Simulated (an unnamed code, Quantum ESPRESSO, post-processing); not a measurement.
Entries from a set of simulations; values are calculated unless marked as measured.

```xyz
11
Lattice="7.500 0.000 0.000 0.000 7.500 0.000 0.000 0.000 23.713" Properties=species:S:1:pos:R:3 subject="Ballistic transmission: Si chain with one Cl atom in line" method="plane-wave DFT, PBE, GBRV ultrasoft pseudopotentials (and 3 further levels or steps)" program="Quantum ESPRESSO 7.5, the unnamed code and post-processing" settings_of_one_run="cutoff 34 Ry, smearing, Marzari-Vanderbilt smearing, smearing width 0.01 Ry, SCF threshold 1.00e-7 Ry, gbrv-pbe-1.5 potentials, 1×1×3 k-mesh, mpi ranks 2, pools 1, omp threads 1" notes="This run has no spin polarisation although its electron count is odd. The unnamed code finds a step of 48 meV across the lead’s period inside the junction cell: the lead is too short to be bulk-like, which bears on both codes. pwcond’s lead, cut out of the junction cell, has fewer channels than the unnamed code’s near 0.4 eV, so its T is in doubt there. The geometry is as built, not relaxed, and the leads are short." conductance_from_t_at_the_fermi_level_a_cell="2.61 G₀" lead_channels_per_spin="3.00" the_same_conductance_by_dft="2.57 G₀"
Si    3.750    3.750    0.000
Si    3.750    3.750    2.200
Si    3.750    3.750    4.400
Si    3.750    3.750    6.600
Si    3.750    3.750    8.800
Cl    3.750    3.750   10.757
Si    3.750    3.750   12.713
Si    3.750    3.750   14.913
Si    3.750    3.750   17.113
Si    3.750    3.750   19.313
Si    3.750    3.750   21.513
```

Measured cost of this study's runs, whether or not they are used above (PBE, Si10Cl, 11 atoms), on shared hosts:

| program | run | k-mesh | cutoff | hardware | wall time |
| --- | --- | --- | --- | --- | --- |
| unnamed code | SCF and transmission | 1×1×4 | 420 eV | 2 threads of Arm Neoverse V2 | 42 s |

Each time is that of one step. Some steps read the files of earlier runs, which need not all be listed here.

[Logs are printed without paths, hosts, clocks, repeated set-up lines and the standing remarks that a program may print on its own settings, such as how far it seeks lower states.]

[Hosts, paths, dates, database ids (printed as entryN), source tags and the programs' standing remarks are cut or masked in the printed files.]

[Maps of the electrostatic potential energy from the unnamed code leave out the sawtooth potential of an applied field or a dipole correction, so their vacuum need not be flat; planar profiles and work functions include it.]
